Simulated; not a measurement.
**Lattice dynamics of PbF2 (model cell, started as rutile)**

It takes space group P4_2/mnm (No. 136, tetragonal). Conventional cell: a = 5.596 Å, b = 5.596 Å, c = 3.888 Å, α = 90.00°, β = 90.00°, γ = 90.00°. Nearest to Pb lie 6 F at 2.44 to 2.47 Å. Nearest to F lie 3 Pb at 2.44 to 2.47 Å. Farther neighbours and most contacts between anions are not listed.

* method: DFT PBEsol, scalar-relativistic, plane waves, PAW
* program: unnamed code
* settings of one run: cutoff 420 eV, 4×4×6 k-mesh, 1×1×2 q-mesh, fixed occupations
* cost: 4 runs, 2.6 min in all on 8 threads of Arm Neoverse V2, shared host (the runs of this entry)
* notes: The structure was built from a prototype and need not be the compound’s stable phase. The program’s warnings: phonon interpolation lacks quadrupole term and vibrations at or below zero. The q mesh is too sparse to interpolate, so only the solved wavevectors are given. The program warns that the interpolation holds no quadrupole term, so branches close to Γ can be off in this crystal. Spin-orbit coupling is left out, which can matter for the heavy elements here. The starting cell was built on a prototype and not taken from a measurement, so the phase need not exist. These are harmonic frequencies at zero temperature: anharmonic shifts, linewidths and thermal expansion are left out.
* space group after relaxation (within 0.01 Å): P4_2/mnm
* volume per atom: 20.3 Å³
* gap on the k-mesh: 3.63 eV
* highest optical mode at the zone centre (no LO-TO term): 371 cm⁻¹
* top of the zone-centre spectrum with the field: 371 cm⁻¹
* lowest optical zone-centre mode: 39.6 cm⁻¹
* mean high-frequency dielectric constant: 3.14
* mean static dielectric constant: 19.6
* largest Born charge (third of the trace): 3.12 e
* lowest mode on the q mesh (acoustic modes at Γ apart): -59.6 cm⁻¹
* imaginary modes on the 1×1×2 q mesh: yes

Modes are clearly imaginary (beyond 10i cm⁻¹) at 1 of the 2 irreducible wavevectors, most at q = (0, 0, -0.5) (59.6i cm⁻¹), so this structure is not a minimum of the energy. Without the field, the optical modes at Γ span 40 to 371 cm⁻¹.

[Hosts, paths, dates, database ids (printed as entryN), source tags and the programs' standing remarks are cut or masked in the printed files.]
